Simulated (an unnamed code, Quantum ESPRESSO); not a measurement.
# AgAu in the L10 ordering: electron–phonon coupling with Quantum ESPRESSO

Aim: mode couplings and λ of AgAu in the L10 ordering by double-delta sums in Quantum ESPRESSO. The first relaxation steps of the session are not shown, so no cell shown is the starting entry, unless a step says so.

Calculated with the unnamed code and Quantum ESPRESSO 7.5; DFT LDA, scalar-relativistic, plane waves, PAW, in the first sound run; inputs show where later runs differ.

This is a report of a sequence of runs, with most program output left out.

The structure was built from a prototype and need not be the compound's stable phase.

### 1. The cell after earlier relaxation steps

The structure is tetragonal, space group P4/mmm (No. 123). Conventional cell: a = 2.809 Å, b = 2.809 Å, c = 4.115 Å, α = 90.00°, β = 90.00°, γ = 90.00°. Nearest to Ag lie 4 Ag at 2.81 Å and 8 Au at 2.86 Å. Nearest to Au lie 4 Au at 2.81 Å and 8 Ag at 2.86 Å. Farther neighbours are not listed.

Coordinates:

```cif
data_structure
_symmetry_space_group_name_H-M 'P 1'
_symmetry_Int_Tables_number 1
_cell_length_a 2.8090
_cell_length_b 2.8090
_cell_length_c 4.1153
_cell_angle_alpha 90.000
_cell_angle_beta 90.000
_cell_angle_gamma 90.000
_cell_volume 32.47
loop_
_atom_site_label
_atom_site_type_symbol
_atom_site_fract_x
_atom_site_fract_y
_atom_site_fract_z
_atom_site_occupancy
Ag1 Ag 0.00000 0.00000 0.00000 1
Au2 Au 0.50000 0.50000 0.50000 1
```

### 2. Tight relaxation

Residual forces and stress shift phonon frequencies, so the cell is relaxed again, with tight thresholds and the mesh and smearing of this input. Earlier relaxation steps are not shown.

Input file input.yaml:

```yaml
crystal:
  lattice:
    - [2.8090446516, 0.0, 0.0]
    - [0.0, 2.8090446516, 0.0]
    - [0.0, 0.0, 4.115304954]
  atoms:
    - { symbol: Ag, position: [0.0, 0.0, 0.0] }
    - { symbol: Au, position: [0.5, 0.5, 0.5] }
kpoints:
  mp_grid: { grid: [10, 10, 8] }
hamiltonian:
  xc: lda
scf:
  occupations: { method: methfessel_paxton, width: 0.2 }
output:
  forces: true
  stress: true
  eigenvalues: true
relax:
  adjacent_minimum: "off"
  f_tol: 0.001
  max_steps: 60
  cell: { stress_tol: 0.01 }
```

Command:

```
> dft run input.yaml --threads 4 --pin off --max-ram 8192MiB --backend cpu --events-out ev --progress --plain --runs-dir out
```

Elapsed: 6 s, on 4 threads of Arm Neoverse V1, shared host; peak memory 0.36 GiB.

Step by step:

```csv
step,energy less that of the first step (eV),largest force component (eV/Å),pressure (GPa),volume (Å³)
1,0.0000,0.0000,0.02,32.47
2,0.0000,0.0000,-0.01,32.48
3,0.0000,0.0000,0.30,32.42
4,0.0000,0.0000,-0.02,32.48
5,0.0000,0.0000,0.00,32.48
6,0.0000,0.0000,0.00,32.48
```

The log counts 1 steps on a newly chosen plane-wave basis, not all of them marked here; energy and pressure can jump at such steps. Relaxation step 3 was tried and not accepted.

```csv
"conventional cell, symmetrised",before,after,change
a (Å),2.809,2.813,+0.2 %
b (Å),2.809,2.813,+0.2 %
c (Å),4.115,4.103,-0.3 %
volume (Å³/atom),16.24,16.24,+0.0 %
```

The relaxed structure:

```xyz
2
Lattice="2.8133 0.0000 0.0000 0.0000 2.8133 0.0000 0.0000 0.0000 4.1032" Properties=species:S:1:pos:R:3 pbc="T T T"
Ag    0.0000    0.0000    0.0000
Au    1.4067    1.4067    2.0516
```

Numbers from this step:

| Quantity | Value |
| --- | --- |
| pressure | 0.002045 GPa |
| volume per atom | 16.24 Å³ |
| metallic on mesh | yes |
| gap on the k-mesh | 0 eV |

The largest force is now zero by symmetry and the largest stress component 0.0022 GPa.

### 3. Second program, ground state

ph.x needs a tightly converged ground state on the same k mesh; the cell is that of the step before.

This step: DFT LDA, scalar-relativistic, plane waves, GBRV ultrasoft pseudopotentials (Quantum ESPRESSO 7.5).

Input file pw.in:

```
 &control
    calculation='scf',
    prefix='x',
    outdir='./tmp',
    pseudo_dir='./pseudo',
    tprnfor=.true.,
    tstress=.true.,
 /
 &system
    ibrav=6,
    celldm(1)=5.31645809,
    celldm(3)=1.45845816,
    nat=2,
    ntyp=2,
    ecutwfc=45.0,
    ecutrho=360.0,
    occupations='smearing',
    smearing='gaussian',
    degauss=0.01469973,
    nbnd=25,
 /
 &electrons
    conv_thr=1.0d-11,
    mixing_beta=0.5,
 /
ATOMIC_SPECIES
 Ag    107.8682  Ag.upf
 Au    196.9666  Au.upf
ATOMIC_POSITIONS crystal
 Ag     0.000000000   0.000000000   0.000000000
 Au     0.500000000   0.500000000   0.500000000
K_POINTS automatic
 8 8 6 0 0 0
```

Command:

```
> OMP_NUM_THREADS=1 mpirun -n 4 pw.x -nk 4 -in pw.in > pw.x.log
```

This step gave:

| Item | Value |
| --- | --- |
| pressure | -0.3707 GPa |

With these potentials, mesh and smearing the cell is at -0.37 GPa.

### 4. Phonons and couplings with ph.x: Gaussian smearing of 0.2 eV

ph.x gives each mode's frequency and linewidth; λ of a mode follows from Gaussian double-delta sums over the k mesh, here at four widths.

Input file ph.in:

```
phonons and couplings
 &inputph
    prefix='x',
    outdir='./tmp',
    tr2_ph=1.0d-15,
    fildyn='x.dyn',
    fildvscf='dvscf',
    ldisp=.true.,
    nq1=2,
    nq2=2,
    nq3=2,
    electron_phonon='simple',
    el_ph_ngauss=0,
    el_ph_sigma=0.00734986,
    el_ph_nsigma=4,
    alpha_mix(1)=0.5,
    amass(1)=107.8682,
    amass(2)=196.9666,
 /
```

Command:

```
> OMP_NUM_THREADS=1 mpirun -n 4 ph.x -nk 4 -in ph.in > ph.x.log
```

Numbers from this step:

| Property | Result |
| --- | --- |
| highest frequency, solved or plainly interpolated | 184.6 cm⁻¹ |
| omega log against width | 8.717, 10.67, 11.05, 11.23 meV, at widths 0.1 to 0.4 eV |

As ph.x prints them, no sum rule imposed; at the zone centre the sum is no linewidth. Double-delta sums:

```csv
q1,q2,q3,star,mode,omega (meV),"lambda_q, sigma 0.1 eV","lambda_q, sigma 0.2 eV","lambda_q, sigma 0.3 eV","lambda_q, sigma 0.4 eV",half width at sigma 0.2 (meV)
0,0,0,1,1,-0.938,0,0,0,0,1.65e-4
0,0,0,1,2,-0.938,0,0,0,0,1.65e-4
0,0,0,1,3,-0.7749,0,0,0,0,0
0,0,0,1,4,12.54,5.00e-4,0.0277,0.0498,0.0528,0.004921
0,0,0,1,5,12.54,5.00e-4,0.0277,0.0498,0.0528,0.004921
0,0,0,1,6,21.54,0,0,0,1.00e-4,0
0,0,-0.5,1,1,7.08,0.6215,0.2165,0.1449,0.1123,0.01224
0,0,-0.5,1,2,7.08,0.6215,0.2165,0.1449,0.1123,0.01224
0,0,-0.5,1,3,9.776,0.3565,0.1177,0.0748,0.0574,0.0127
0,0,-0.5,1,4,9.776,0.3565,0.1177,0.0748,0.0574,0.0127
0,0,-0.5,1,5,13.37,9.00e-4,0.0171,0.0219,0.0183,0.003474
0,0,-0.5,1,6,18.04,0.0098,0.034,0.0352,0.0297,0.01249
0,-0.5,0,2,1,7.853,0,0.0053,0.0155,0.0203,3.72e-4
0,-0.5,0,2,2,9.07,0,0.0052,0.0153,0.0204,4.96e-4
0,-0.5,0,2,3,10.97,1.00e-4,0.0257,0.0606,0.0758,0.003474
0,-0.5,0,2,4,15.48,0,0.0017,0.0108,0.0166,4.55e-4
0,-0.5,0,2,5,17.58,0.0817,0.0853,0.0646,0.0524,0.02978
0,-0.5,0,2,6,21.05,0.0293,0.0464,0.0367,0.0304,0.0232
0,-0.5,-0.5,2,1,8.374,0,0,1.00e-4,0.001,0
0,-0.5,-0.5,2,2,8.994,0,0.0032,0.0126,0.0209,2.89e-4
0,-0.5,-0.5,2,3,9.227,0,0,0,4.00e-4,0
0,-0.5,-0.5,2,4,10.26,0,3.00e-4,0.001,0.0034,4.14e-5
0,-0.5,-0.5,2,5,22.01,0,0.0022,0.005,0.0058,0.001199
0,-0.5,-0.5,2,6,22.89,0,7.00e-4,0.0026,0.0042,3.72e-4
-0.5,-0.5,0,1,1,11.64,0,0,1.00e-4,0.0013,0
-0.5,-0.5,0,1,2,14.32,0.0025,0.0357,0.0329,0.0295,0.008271
-0.5,-0.5,0,1,3,14.32,0.0025,0.0357,0.0329,0.0295,0.008271
-0.5,-0.5,0,1,4,14.91,0,0,1.00e-4,0.0017,0
-0.5,-0.5,0,1,5,22.22,3.00e-4,0.0044,0.0051,0.0071,0.00244
-0.5,-0.5,0,1,6,22.22,3.00e-4,0.0044,0.0051,0.0071,0.00244
-0.5,-0.5,-0.5,1,1,10.72,0,0.0099,0.0602,0.0915,0.001282
-0.5,-0.5,-0.5,1,2,14.95,0,0,5.00e-4,0.0047,0
-0.5,-0.5,-0.5,1,3,16.74,0,0,7.00e-4,0.0054,0
-0.5,-0.5,-0.5,1,4,16.74,0,0,7.00e-4,0.0054,0
-0.5,-0.5,-0.5,1,5,19.74,0,0,4.00e-4,0.0034,0
-0.5,-0.5,-0.5,1,6,19.74,0,0,4.00e-4,0.0034,0
```

Mean over the q mesh without its centre; few wavevectors enter, so none of the widths can be taken as converged. Coupling constant λ, lambda against Gaussian width:

```csv
Gaussian width (eV),"coupling constant λ, lambda"
0.100,0.314
0.200,0.166
0.300,0.155
0.400,0.154
```

λ runs from 0.314 at 0.1 eV to 0.154 at 0.4 eV.

### 5. Second program, ground state

pw.in, as its differences from that of step 3:

```diff
@@ -14,4 +14,4 @@
     ntyp=2,
-    ecutwfc=45.0,
-    ecutrho=360.0,
+    ecutwfc=35.0,
+    ecutrho=280.0,
     occupations='smearing',
```

Command:

```
> OMP_NUM_THREADS=1 mpirun -n 4 pw.x -nk 4 -in pw.in > pw.x.log
```

Numbers from this step:

```yaml
pressure: 0.2247 GPa
```

With these potentials, mesh and smearing the cell is at 0.22 GPa.

### 6. Phonons and couplings with ph.x: Gaussian smearing of 0.2 eV (run 2)

ph.in is that of step 4.

Command:

```
> OMP_NUM_THREADS=1 mpirun -n 4 ph.x -nk 4 -in ph.in > ph.x.log
```

This step gave:

```
omega log against width : 8.75, 10.71, 11.08, 11.25 meV, at widths 0.1 to 0.4 eV
```

As ph.x prints them, no sum rule imposed; at the zone centre the sum is no linewidth. Double-delta sums:

```csv
q1,q2,q3,star,mode,omega (meV),"lambda_q, sigma 0.1 eV","lambda_q, sigma 0.2 eV","lambda_q, sigma 0.3 eV","lambda_q, sigma 0.4 eV",half width at sigma 0.2 (meV)
0,0,0,1,1,-0.9325,0,0,0,0,1.65e-4
0,0,0,1,2,-0.9325,0,0,0,0,1.65e-4
0,0,0,1,3,-0.7662,0,0,0,0,0
0,0,0,1,4,12.56,5.00e-4,0.0275,0.0495,0.0526,0.00488
0,0,0,1,5,12.56,5.00e-4,0.0275,0.0495,0.0526,0.00488
0,0,0,1,6,21.57,0,0,0,1.00e-4,0
0,0,-0.5,1,1,7.104,0.616,0.2149,0.1439,0.1115,0.01224
0,0,-0.5,1,2,7.104,0.616,0.2149,0.1439,0.1115,0.01224
0,0,-0.5,1,3,9.788,0.3546,0.1172,0.0745,0.0572,0.01266
0,0,-0.5,1,4,9.788,0.3546,0.1172,0.0745,0.0572,0.01266
0,0,-0.5,1,5,13.38,9.00e-4,0.017,0.0219,0.0183,0.003433
0,0,-0.5,1,6,18.07,0.0096,0.0337,0.0351,0.0297,0.01245
0,-0.5,0,2,1,7.876,0,0.0052,0.0154,0.0202,3.72e-4
0,-0.5,0,2,2,9.076,0,0.0052,0.0153,0.0204,4.96e-4
0,-0.5,0,2,3,10.99,1.00e-4,0.0255,0.0602,0.0754,0.003474
0,-0.5,0,2,4,15.52,0,0.0017,0.0107,0.0165,4.55e-4
0,-0.5,0,2,5,17.59,0.0826,0.0856,0.0647,0.0525,0.0299
0,-0.5,0,2,6,21.03,0.0293,0.0466,0.0368,0.0305,0.02324
0,-0.5,-0.5,2,1,8.395,0,0,1.00e-4,0.001,0
0,-0.5,-0.5,2,2,8.984,0,0.0032,0.0125,0.0208,2.89e-4
0,-0.5,-0.5,2,3,9.233,0,0,0,4.00e-4,0
0,-0.5,-0.5,2,4,10.27,0,3.00e-4,9.00e-4,0.0033,4.14e-5
0,-0.5,-0.5,2,5,22.03,0,0.0022,0.005,0.0058,0.001199
0,-0.5,-0.5,2,6,22.88,0,7.00e-4,0.0026,0.0042,3.72e-4
-0.5,-0.5,0,1,1,11.66,0,0,1.00e-4,0.0013,0
-0.5,-0.5,0,1,2,14.31,0.0025,0.0357,0.033,0.0295,0.008271
-0.5,-0.5,0,1,3,14.31,0.0025,0.0357,0.033,0.0295,0.008271
-0.5,-0.5,0,1,4,14.94,0,0,1.00e-4,0.0017,0
-0.5,-0.5,0,1,5,22.21,3.00e-4,0.0044,0.0052,0.0071,0.002481
-0.5,-0.5,0,1,6,22.21,3.00e-4,0.0044,0.0052,0.0071,0.002481
-0.5,-0.5,-0.5,1,1,10.74,0,0.01,0.0603,0.0915,0.001282
-0.5,-0.5,-0.5,1,2,14.99,0,0,5.00e-4,0.0047,0
-0.5,-0.5,-0.5,1,3,16.74,0,0,7.00e-4,0.0054,0
-0.5,-0.5,-0.5,1,4,16.74,0,0,7.00e-4,0.0054,0
-0.5,-0.5,-0.5,1,5,19.72,0,0,4.00e-4,0.0034,0
-0.5,-0.5,-0.5,1,6,19.72,0,0,4.00e-4,0.0034,0
```

Mean over the q mesh without its centre; few wavevectors enter, so none of the widths can be taken as converged. Table of coupling constant λ, lambda by Gaussian width:

```csv
Gaussian width (eV),"coupling constant λ, lambda"
0.100,0.312
0.200,0.165
0.300,0.154
0.400,0.154
```

λ runs from 0.312 at 0.1 eV to 0.154 at 0.4 eV.

(Part 1 of 2 ends here.)

[Logs are printed without paths, hosts, clocks, repeated set-up lines and the standing remarks that a program may print on its own settings, such as how far it seeks lower states.]

[Hosts, paths, dates, database ids (printed as entryN), source tags and the programs' standing remarks are cut or masked in the printed files.]
